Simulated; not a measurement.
Computed results, one entry a study. Some values are withheld and marked by numbers in brackets.

**AlP (F-43m):C_P (−1), local modes and isotope shifts**

The cell holds 64 atoms: 32 Al, 31 P and 1 C. Cell: a = 11.014 Å, b = 11.014 Å, c = 11.014 Å, α = 90.0°, β = 90.0°, γ = 90.0°. It derives from AlP (space group F-43m). Nearest the centre at fractional (0.375, 0.375, 0.375): C8 at 0.01 Å, Al12 at 2.02 Å, Al57 at 2.02 Å, Al19 at 2.02 Å, Al34 at 2.03 Å, P14 at 3.81 Å, P15 at 3.81 Å, P5 at 3.81 Å. The cell carries charge −1.

| Quantity | Value |
| --- | --- |
| method | plane-wave PAW DFT, PBE; finite-displacement force constants among the atoms nearest to a defect, the others at rest |
| program | unnamed code |
| settings | cutoff 420 eV, 1×1×1 k-mesh, smearing width 0.01 eV, sites displaced 5, cell from the host's, relaxed in a run of its own |
| cost | 1 run, 1.8 min in all on 4 threads of Intel Xeon Platinum 8559C (Emerald Rapids), shared host (the runs of this entry) |
| notes | The cell carries charge −1 in a uniform background. One k-point samples the zone, so gaps and level spacings can miss the band edges. Limits: harmonic modes at zero temperature, the far atoms held, one cell of 64 atoms sampled at the zone centre, and PBE’s own bond lengths, which move frequencies by a few per cent. |
| atoms displaced | 5 |
| highest modes | 610 (3 modes), 406, 314 (3 modes), 313 (2 modes) cm⁻¹ |
| highest mode lies on | [1] |

Fill in the bracketed values.

[1] highest mode lies on (Al32P31C (C_P)): C8, share 0.83. The highest mode among the displaced atoms lies at 610 cm⁻¹, with a share of 0.83 on C8.

[Hosts, paths, dates, database ids (printed as entryN), source tags and the programs' standing remarks are cut or masked in the printed files.]
